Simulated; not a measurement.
# Simulated STM of W(100)-(2x1)-Tl, hollow site

Aim: Tersoff-Hamann images and vacuum spectra of W(100)-(2x1)-Tl, hollow site.

Program: an electronic-structure code. Level of theory: plane-wave DFT, LDA, built-in PAW, in the first sound run; inputs show where later runs differ. Results are calculated unless marked as measured.

## Step 1: The structure

The cell holds 11 atoms: 10 W and 1 Tl. Its edges and angles: a = 6.320 Å, b = 3.160 Å, c = 25.513 Å, α = 90.0°, β = 90.0°, γ = 90.0°. Vacuum lies along c.

## Step 2: Relaxation

The structure is relaxed first, because levels and dipoles at a surface follow the positions of the outer atoms.

File input.yaml:

```yaml
crystal:
  lattice:
    - [6.32, 0.0, 0.0]
    - [0.0, 3.16, 0.0]
    - [0.0, 0.0, 25.512965116]
  atoms:
    - { symbol: W, position: [0.0, 0.0, 0.3331639408] }
    - { symbol: W, position: [0.5, 0.0, 0.3331639408] }
    - { symbol: W, position: [0.25, 0.5, 0.3950932381] }
    - { symbol: W, position: [0.75, 0.5, 0.3950932381] }
    - { symbol: W, position: [0.0, 0.0, 0.4570225353] }
    - { symbol: W, position: [0.5, 0.0, 0.4570225353] }
    - { symbol: W, position: [0.25, 0.5, 0.5189518325] }
    - { symbol: W, position: [0.75, 0.5, 0.5189518325] }
    - { symbol: W, position: [0.0, 0.0, 0.5808811298] }
    - { symbol: W, position: [0.5, 0.0, 0.5808811298] }
    - { symbol: Tl, position: [0.25, 0.5, 0.6668360592] }
kpoints:
  mp_grid: { grid: [5, 9, 1] }
hamiltonian:
  xc: lda
scf:
  occupations: { method: fermi_dirac, width: 0.1 }
  convergence: { dr2_threshold: 1.0e-08 }
efield:
  axis: 3
  dipole_correction: true
  ramp_position: 0.97
  ramp_width: 0.06
relax:
  f_tol: 0.015
  max_steps: 90
  constraints: [{ sites: [0, 1, 2, 3] }]
output:
  write_potential: true
  write_density: true
  volumetric_format: npy
```

Command:

```console
$ dft run input.yaml --threads 4 --pin off --max-ram 6144MiB --backend cpu --events-out ev --progress --plain --runs-dir out
```

Numbers of over 12 decimals in the logs are rounded to 6 here.

The log of the run:

```text
Engine: dft, aarch64-unknown-linux-gnu
Pseudopotentials: kind: paw
Pseudopotential: W, paw, valence charge 14, recommended cutoff 420 eV (normal), W.paw
Pseudopotential: Tl, paw, valence charge 13, recommended cutoff 420 eV (normal), Tl.paw
Functional definition: SPW92
  exchange = slater_x
  correlation = pw_c
Crystal: 11 atoms, lattice volume = 509.525 Å³
Basis set: ecut = 420 eV, 9979 PW (Γ)
Bands: 92, of which v1, the nominal top of the filled ones, is band 77 counted from 1 (76 counted from 0)
Symmetry: 4 space group operations
Space group: Pmm2 (ITA 25), of the structure as read, at distance tolerance 8.0e-5 Å
k-points: 15 of 45
Non-local potential: W, projectors of the file, l = 0: 3, l = 1: 2, l = 2: 2, l = 3: 1
Non-local potential: Tl, projectors of the file, l = 0: 2, l = 1: 2, l = 2: 2, l = 3: 1
PAW form: soft (Blöchl's): semilocal exchange-correlation on the pseudo side does not see the compensation charge
PAW frozen core: W, regenerated for the run's functional, and the local potential with it (the file was generated under x = pbe(κ = 0.804, μ = 0.219515), c = pbe(β = 0.066725))
PAW frozen core: Tl, regenerated for the run's functional, and the local potential with it (the file was generated under x = pbe(κ = 0.804, μ = 0.219515), c = pbe(β = 0.066725))
PAW one-centre angular grid: W, 590 points (default); XC on 64 Gauss nodes
PAW one-centre angular grid: Tl, 590 points (default); XC on 64 Gauss nodes
Initial density: superposition of atomic densities (neutral atoms: chi_scale 0, normalization atom), corrected by the library's trained network
Initial wavefunctions: pseudopotential atomic-orbital guess
Functional: x = slater, c = lda
SCF iter   1: F=—  HF=-112434.283355 eV  |F-HF|=—  |Δ(HF+E_count)|=         —  Δρ=6.50e-3  dr2=5.72e-1  ethr=1.77e-3  p=0.032 e·Å  D=1.15e-2 V/Å  ΔV_dip=-0.29 eV  dr2_dipole=3.60e-2  V_vac-E_F(+/−)=4.37/4.67 eV  ⟨swp⟩=9.7  Hψ=6760  notcnv=0
efield: sawtooth ramp at fractional position 0.9700 (set: `efield.ramp_position`, or a place that a band, a saddle search or an elastic batch's reference lends), width 0.0600; the density the first Hamiltonian is built on has a dipole p = 0.032 e·Å; the dipole correction subtracts the counter field D = 1.15e-2 V/Å, which shifts the + side's vacuum level by -0.29 eV against the − side's; the planar-averaged density in the ramp window peaks in size at 2.5e-5 e/Å³
preconditioner: auto → LDOS  [metal: Δε(μ)=0.039 eV  Ē_g=5.462 eV  σ=0.100 eV  W_gap=0.10  n_scr=92 (ndim 8)  ℏωp=14.1 eV  f_vac=0.551  D(μ)=11.09/eV (n_scr^D=42)  β→1.0]
SCF iter   2: F=—  HF=-112434.250362 eV  |F-HF|=—  |Δ(HF+E_count)|=   3.30e-2  Δρ=4.85e-3  dr2=3.00e-1  ethr=3.74e-4  p=0.017 e·Å  D=5.90e-3 V/Å  ΔV_dip=-0.15 eV  dr2_dipole=8.77e-3  V_vac-E_F(+/−)=4.43/4.58 eV  ⟨swp⟩=2.7  Hψ=2412  notcnv=0
SCF iter   3: F=—  HF=-112434.216634 eV  |F-HF|=—  |Δ(HF+E_count)|=   3.37e-2  Δρ=1.40e-3  dr2=2.23e-2  ethr=1.96e-4  p=0.017 e·Å  D=5.93e-3 V/Å  ΔV_dip=-0.15 eV  dr2_dipole=1.31e-5  V_vac-E_F(+/−)=4.42/4.58 eV  ⟨swp⟩=2.5  Hψ=2168  notcnv=0
SCF iter   4: F=—  HF=-112434.214477 eV  |F-HF|=—  |Δ(HF+E_count)|=   2.16e-3  Δρ=3.22e-4  dr2=1.06e-3  ethr=1.46e-5  p=0.014 e·Å  D=4.93e-3 V/Å  ΔV_dip=-0.13 eV  dr2_dipole=3.64e-5  V_vac-E_F(+/−)=4.43/4.56 eV  ⟨swp⟩=2.2  Hψ=1894  notcnv=0
SCF iter   5: F=—  HF=-112434.214397 eV  |F-HF|=—  |Δ(HF+E_count)|=   7.92e-5  Δρ=1.06e-4  dr2=9.81e-5  ethr=6.96e-7  p=0.012 e·Å  D=4.21e-3 V/Å  ΔV_dip=-0.11 eV  dr2_dipole=7.86e-7  V_vac-E_F(+/−)=4.43/4.54 eV  ⟨swp⟩=2.4  Hψ=2033  notcnv=0
SCF iter   6: F=—  HF=-112434.214408 eV  |F-HF|=—  |Δ(HF+E_count)|=   1.04e-5  Δρ=3.83e-5  dr2=1.96e-5  ethr=6.41e-8  p=0.011 e·Å  D=4.00e-3 V/Å  ΔV_dip=-0.10 eV  dr2_dipole=1.03e-7  V_vac-E_F(+/−)=4.43/4.53 eV  ⟨swp⟩=3.1  Hψ=2685  notcnv=0
SCF iter   7: F=—  HF=-112434.214414 eV  |F-HF|=—  |Δ(HF+E_count)|=   5.92e-6  Δρ=1.18e-5  dr2=1.33e-6  ethr=1.28e-8  p=0.011 e·Å  D=3.90e-3 V/Å  ΔV_dip=-0.10 eV  dr2_dipole=1.23e-8  V_vac-E_F(+/−)=4.43/4.53 eV  ⟨swp⟩=2.0  Hψ=1769  notcnv=0
SCF iter   8: F=—  HF=-112434.214367 eV  |F-HF|=—  |Δ(HF+E_count)|=   4.68e-5  Δρ=4.07e-6  dr2=1.79e-7  ethr=8.72e-10  p=0.011 e·Å  D=3.86e-3 V/Å  ΔV_dip=-0.10 eV  dr2_dipole=1.97e-9  V_vac-E_F(+/−)=4.43/4.53 eV  ⟨swp⟩=2.6  Hψ=2292  notcnv=0
SCF iter   9: F=—  HF=-112434.214367 eV  |F-HF|=—  |Δ(HF+E_count)|=   4.37e-8  Δρ=1.31e-6  dr2=2.05e-8  ethr=1.17e-10  p=0.011 e·Å  D=3.85e-3 V/Å  ΔV_dip=-0.10 eV  dr2_dipole=2.26e-11  V_vac-E_F(+/−)=4.43/4.53 eV  ⟨swp⟩=2.3  Hψ=2146  notcnv=0
SCF iter  10: F=-112434.214367 eV  HF=-112434.214367 eV  |F-HF|=3.93e-10  |Δ(HF+E_count)|=   4.12e-9  Δρ=4.42e-7  dr2=1.90e-9  ethr=6.54e-12  p=0.011 e·Å  D=3.84e-3 V/Å  ΔV_dip=-0.10 eV  dr2_dipole=1.05e-10  V_vac-E_F(+/−)=4.43/4.53 eV  ⟨swp⟩=10.6  Hψ=10263  notcnv=0
SCF 1 converged in 10 iterations: F = -112434.214367 eV  dr2 = 1.90e-9
  greatest PAW one-centre occupation: 1.000 electrons in one spin orbital (limit 2), on the W atom at site 2 (counted from 0), in its partial waves of l = 0
relax step   1: F+E_penalty+E_count = -112434.21436706 eV  Δ(F+E_penalty+E_count) = +0.000e0 eV  max|allowed force component| = 1.271e0 eV/Å  Δτ_max = 0.0000 Å  (10 SCF iters, accepted)
Initial density: handed on by an earlier stage of this run
Initial wavefunctions: those handed on with the density
iter 1 solved again at ethr=2.55e-3 eV; its pass at ethr=3.10e-3 eV (dr2=3.91e0 eV) is discarded
SCF iter   1: F=—  HF=-112434.710639 eV  |F-HF|=—  |Δ(HF+E_count)|=         —  Δρ=9.32e-3  dr2=4.01e0  ethr=2.55e-3  p=0.011 e·Å  D=3.84e-3 V/Å  ΔV_dip=-0.10 eV  dr2_dipole=1.03e0  V_vac-E_F(+/−)=4.47/4.57 eV  ⟨swp⟩=1.0  Hψ=5228  notcnv=0
efield: sawtooth ramp at fractional position 0.9700 (set: `efield.ramp_position`, or a place that a band, a saddle search or an elastic batch's reference lends), width 0.0600; the density the first Hamiltonian is built on has a dipole p = 0.011 e·Å; the dipole correction subtracts the counter field D = 3.84e-3 V/Å, which shifts the + side's vacuum level by -0.10 eV against the − side's; the planar-averaged density in the ramp window peaks in size at 1.2e-6 e/Å³
preconditioner: auto → LDOS  [metal: Δε(μ)=0.003 eV  Ē_g=5.570 eV  σ=0.100 eV  W_gap=0.01  n_scr=92 (ndim 8)  ℏωp=14.1 eV  f_vac=0.558  D(μ)=10.70/eV (n_scr^D=40)  β→1.0]
SCF iter   2: F=—  HF=-112434.605361 eV  |F-HF|=—  |Δ(HF+E_count)|=   1.05e-1  Δρ=4.34e-3  dr2=3.95e-1  ethr=2.55e-3  p=0.006 e·Å  D=2.01e-3 V/Å  ΔV_dip=-0.05 eV  dr2_dipole=1.56e-2  V_vac-E_F(+/−)=4.48/4.53 eV  ⟨swp⟩=2.4  Hψ=2388  notcnv=0
[...]
SCF iter   9: F=-112434.822939 eV  HF=-112434.822939 eV  |F-HF|=1.31e-10  |Δ(HF+E_count)|=   1.12e-8  Δρ=7.09e-7  dr2=5.38e-9  ethr=6.54e-12  p=0.005 e·Å  D=1.76e-3 V/Å  ΔV_dip=-0.05 eV  dr2_dipole=5.16e-12  V_vac-E_F(+/−)=4.50/4.54 eV  ⟨swp⟩=11.3  Hψ=10588  notcnv=0
SCF 3 converged in 9 iterations: F = -112434.822939 eV  dr2 = 5.38e-9
  greatest PAW one-centre occupation: 1.000 electrons in one spin orbital (limit 2), on the W atom at site 1 (counted from 0), in its partial waves of l = 0
relax step   3: F+E_penalty+E_count = -112434.82293853 eV  Δ(F+E_penalty+E_count) = -2.734e-1 eV  max|allowed force component| = 7.014e-1 eV/Å  Δτ_max = 0.1949 Å  (9 SCF iters, accepted)
[...]
relax step   4: F+E_penalty+E_count = -112434.92321877 eV  Δ(F+E_penalty+E_count) = -1.003e-1 eV  max|allowed force component| = 3.418e-1 eV/Å  Δτ_max = 0.1956 Å  (9 SCF iters, accepted)
[...]
relax step   5: F+E_penalty+E_count = -112434.93819111 eV  Δ(F+E_penalty+E_count) = -1.497e-2 eV  max|allowed force component| = 1.520e-1 eV/Å  Δτ_max = 0.0633 Å  (9 SCF iters, accepted)
[...]
relax step   6: F+E_penalty+E_count = -112434.94194229 eV  Δ(F+E_penalty+E_count) = -3.751e-3 eV  max|allowed force component| = 2.766e-2 eV/Å  Δτ_max = 0.0262 Å  (8 SCF iters, accepted)
SCF iter   1: F=—  HF=-112434.942093 eV  |F-HF|=—  |Δ(HF+E_count)|=         —  Δρ=1.44e-4  dr2=3.22e-4  ethr=1.59e-6  p=-0.009 e·Å  D=-3.05e-3 V/Å  ΔV_dip=0.08 eV  dr2_dipole=6.08e-6  V_vac-E_F(+/−)=4.62/4.55 eV  ⟨swp⟩=2.1  Hψ=2197  notcnv=0
efield: sawtooth ramp at fractional position 0.9700 (set: `efield.ramp_position`, or a place that a band, a saddle search or an elastic batch's reference lends), width 0.0600; the density the first Hamiltonian is built on has a dipole p = -0.009 e·Å; the dipole correction subtracts the counter field D = -3.05e-3 V/Å, which shifts the + side's vacuum level by +0.08 eV against the − side's; the planar-averaged density in the ramp window peaks in size at 1.1e-6 e/Å³
preconditioner: auto → LDOS  [metal: Δε(μ)=0.007 eV  Ē_g=5.668 eV  σ=0.100 eV  W_gap=0.02  n_scr=92 (ndim 8)  ℏωp=14.1 eV  f_vac=0.569  D(μ)=9.58/eV (n_scr^D=40)  β→1.0]
SCF iter   2: F=—  HF=-112434.942072 eV  |F-HF|=—  |Δ(HF+E_count)|=   2.06e-5  Δρ=9.29e-5  dr2=1.83e-4  ethr=2.11e-7  p=-0.009 e·Å  D=-3.02e-3 V/Å  ΔV_dip=0.08 eV  dr2_dipole=1.24e-6  V_vac-E_F(+/−)=4.62/4.55 eV  ⟨swp⟩=3.0  Hψ=2294  notcnv=0
SCF iter   3: F=—  HF=-112434.942050 eV  |F-HF|=—  |Δ(HF+E_count)|=   2.23e-5  Δρ=1.81e-5  dr2=5.65e-6  ethr=1.20e-7  p=-0.009 e·Å  D=-3.05e-3 V/Å  ΔV_dip=0.08 eV  dr2_dipole=3.25e-8  V_vac-E_F(+/−)=4.62/4.55 eV  ⟨swp⟩=2.9  Hψ=2259  notcnv=0
SCF iter   4: F=—  HF=-112434.942024 eV  |F-HF|=—  |Δ(HF+E_count)|=   2.56e-5  Δρ=4.55e-6  dr2=1.76e-7  ethr=3.69e-9  p=-0.009 e·Å  D=-3.04e-3 V/Å  ΔV_dip=0.08 eV  dr2_dipole=6.50e-9  V_vac-E_F(+/−)=4.62/4.55 eV  ⟨swp⟩=2.8  Hψ=2381  notcnv=0
SCF iter   5: F=—  HF=-112434.942024 eV  |F-HF|=—  |Δ(HF+E_count)|=   1.11e-7  Δρ=1.42e-6  dr2=1.30e-8  ethr=1.15e-10  p=-0.009 e·Å  D=-3.05e-3 V/Å  ΔV_dip=0.08 eV  dr2_dipole=3.29e-11  V_vac-E_F(+/−)=4.62/4.55 eV  ⟨swp⟩=2.9  Hψ=2383  notcnv=0
SCF iter   6: F=-112434.942024 eV  HF=-112434.942024 eV  |F-HF|=8.73e-10  |Δ(HF+E_count)|=   1.65e-8  Δρ=4.28e-7  dr2=1.11e-9  ethr=6.54e-12  p=-0.009 e·Å  D=-3.05e-3 V/Å  ΔV_dip=0.08 eV  dr2_dipole=2.55e-11  V_vac-E_F(+/−)=4.62/4.55 eV  ⟨swp⟩=10.8  Hψ=10293  notcnv=0
SCF 7 converged in 6 iterations: F = -112434.942024 eV  dr2 = 1.11e-9
relax step   7: F+E_penalty+E_count = -112434.94202421 eV  Δ(F+E_penalty+E_count) = -8.192e-5 eV  max|allowed force component| = 3.273e-3 eV/Å  Δτ_max = 0.0025 Å  (6 SCF iters, accepted)
NSCF: frozen V_eff on 15 k-points
the band table was solved once a step of the walk had ended and its energy, with any forces and stress, was formed, with the checks that follow a solve (6465 applications of the Hamiltonian). They found nothing against the state; the energy, forces and stress were not computed again (output.eigenvalues in the input reference)
WARN: The output density's exchange-correlation potential varies sharply where the density is thin. Do not read a vacuum level from v_tot or v_xc, or from such a field of the output density. On a cell that repeats whose density bears no net charge and no dipole along the vacuum's axis use v_es (v_loc + v_h of the components); under efield.dipole_correction with no amplitude use v_es + v_field, which holds any externa [...]
SCF converged after 6 iterations
Free energy (F): -112434.942024 eV
Harris-Foulkes:  -112434.942024 eV  (|F-HF|=8.73e-10)
Internal energy: -112434.628702 eV  (E = F + TS)
E sigma→0 (E₀):  -112434.785363 eV
Entropy (-TS):   -0.313323 eV (-28.484 meV/atom)
Fermi energy:    4.578451 eV
Dipole field:    D = -0.003051 V/Å  (p = -0.008591 e·Å, saw-weighted, corrected)
Work function:   Φ+ = 4.6234 eV   Φ− = 4.5455 eV
Levels:          The Fermi level and band energies are counted from a zero that moves with the ramp; work functions are not
--- Per-component energies (eV) ---
  E_band       = -3363.417106
  E_kinetic    = 4828.869496
  E_local      = -204231.371162  (includes V_loc(G=0)·N_el)
  E_nonlocal   = 394.316940
  E_hartree    = 99872.232518
  E_xc         = -2867.931417
  E_vxc        = -2518.138107  (∫ρ·V_xc dr)
  E_paw        = -92967.938054  (= ΣΔE_a)
  E_vpaw       = -1581.217007  (= ΣTr[D̂ρ^β])
  E_aug_tail   = -0.000581  (compensation charges beyond the density's cutoff)
  E_efield     = 0.000013  (sawtooth field / dipole correction)
  E_vefield    = -0.347714  (∫n·V_field dr)
  E_ewald      = 82534.503577
  E_core_change = 2.689968  (= ΣΔE_core)
  E_smearing   = -0.313323  (= −TS)
  E_closure    = -0.000000  (closes the sum)
  Σ components = -112434.942024   (vs F -112434.942024, Δ=0.00e0)
--- Forces (eV/Å), atoms counted from 1 ---
  atom   1  W     -0.00010191     0.00000000     1.94787703
  atom   2  W      0.00010191     0.00000000     1.94787703
  atom   3  W     -0.00000000     0.00000000    -1.75329505
  atom   4  W     -0.00000000     0.00000000    -2.14183330
  atom   5  W     -0.00011757     0.00000000     0.00058658
  atom   6  W      0.00011757     0.00000000     0.00058658
  atom   7  W     -0.00000000     0.00000000    -0.00327318
  atom   8  W      0.00000000     0.00000000     0.00049786
  atom   9  W      0.00073139     0.00000000     0.00033633
  atom  10  W     -0.00073139     0.00000000     0.00033633
  atom  11  Tl     0.00000000     0.00000000     0.00022770
  max |Σ_I F_I| component: 7.61e-5 eV/Å
--- Band table (eV; the first three rows and the last of 15) ---
  k-point 0: bands = [... 73 lower, 4.2185, 4.2807, 4.3045, 4.5151, 4.5901, 4.6407, 4.7182, 5.0103, ... 11 higher]
  k-point 1: bands = [... 73 lower, 4.0700, 4.3020, 4.5362, 4.5555, 4.5853, 4.6815, 4.8983, 5.1574, ... 11 higher]
  k-point 2: bands = [... 73 lower, 3.8937, 3.9942, 4.3139, 4.8368, 4.9922, 5.0784, 5.1528, 5.4389, ... 11 higher]
  k-point 14: bands = [... 73 lower, 3.8122, 4.3286, 4.4531, 4.6109, 4.9198, 5.4224, 5.5010, 5.8546, ... 11 higher]
--- Relaxed structure (7 steps of the walk, 7 accepted, 0 SCFs on fresh bases) ---
  F+E_penalty+E_count = -112434.94202421 eV   max|allowed force component| = 3.273e-3 eV/Å
  atoms:
    - { symbol: W, position: [0.0, 0.0, 0.3331639408] }
    - { symbol: W, position: [0.500000, 0.0, 0.3331639408] }
    - { symbol: W, position: [0.250000, 0.500000, 0.3950932381] }
    - { symbol: W, position: [0.75, 0.500000, 0.3950932381] }
    - { symbol: W, position: [0.00186147, 0.0, 0.455204] }
    - { symbol: W, position: [0.498139, 0.0, 0.455204] }
    - { symbol: W, position: [0.250000, 0.500000, 0.518416] }
    - { symbol: W, position: [0.75, 0.500000, 0.515034] }
    - { symbol: W, position: [-0.024805, 0.0, 0.574347] }
    - { symbol: W, position: [0.524805, 0.0, 0.574347] }
    - { symbol: Tl, position: [0.250000, 0.500000, 0.641966] }
```

Run time: 2.7 min. Hardware: 4 threads of Arm Neoverse V1, shared host; peak memory 1.4 GiB.

Step by step:

```csv
step,energy less that of the first step (eV),largest force component (eV/Å)
1,0.0000,1.2709
2,-0.3351,1.2601
3,-0.6086,0.7014
4,-0.7089,0.3418
5,-0.7238,0.1520
6,-0.7276,0.0277
7,-0.7277,0.0033
```

The run keeps the 4 symmetry operations that it works with, so distortions that break them were not tested.

The atoms that moved most (Å):

```csv
atom,dx,dy,dz,length
Tl11,0.000,0.000,-0.635,0.635
W9,-0.157,0.000,-0.167,0.229
W10,0.157,0.000,-0.167,0.229
W8,0.000,0.000,-0.100,0.100
W6,-0.012,0.000,-0.046,0.048
W5,0.012,0.000,-0.046,0.048
W7,0.000,0.000,-0.014,0.014
```

This step gave:

* energy at zero smearing: -112434.7854 eV
* work function, upper face: 4.623 eV
* work function, lower face: 4.546 eV
* dipole along the normal: -0.008591 e·Å
* step between the vacuum levels: 0.07784 eV

The relaxation took 7 steps and lowered the energy by 0.73 eV; the largest force on the free atoms ends at 0.0033 eV/Å.

The work function of the upper face is 4.62 eV.

(Part 1 of 3 ends here.)

[Logs are printed without paths, hosts, clocks, repeated set-up lines and the standing remarks that a program may print on its own settings, such as how far it seeks lower states.]

[Hosts, paths, dates, database ids (printed as entryN), source tags and the programs' standing remarks are cut or masked in the printed files.]
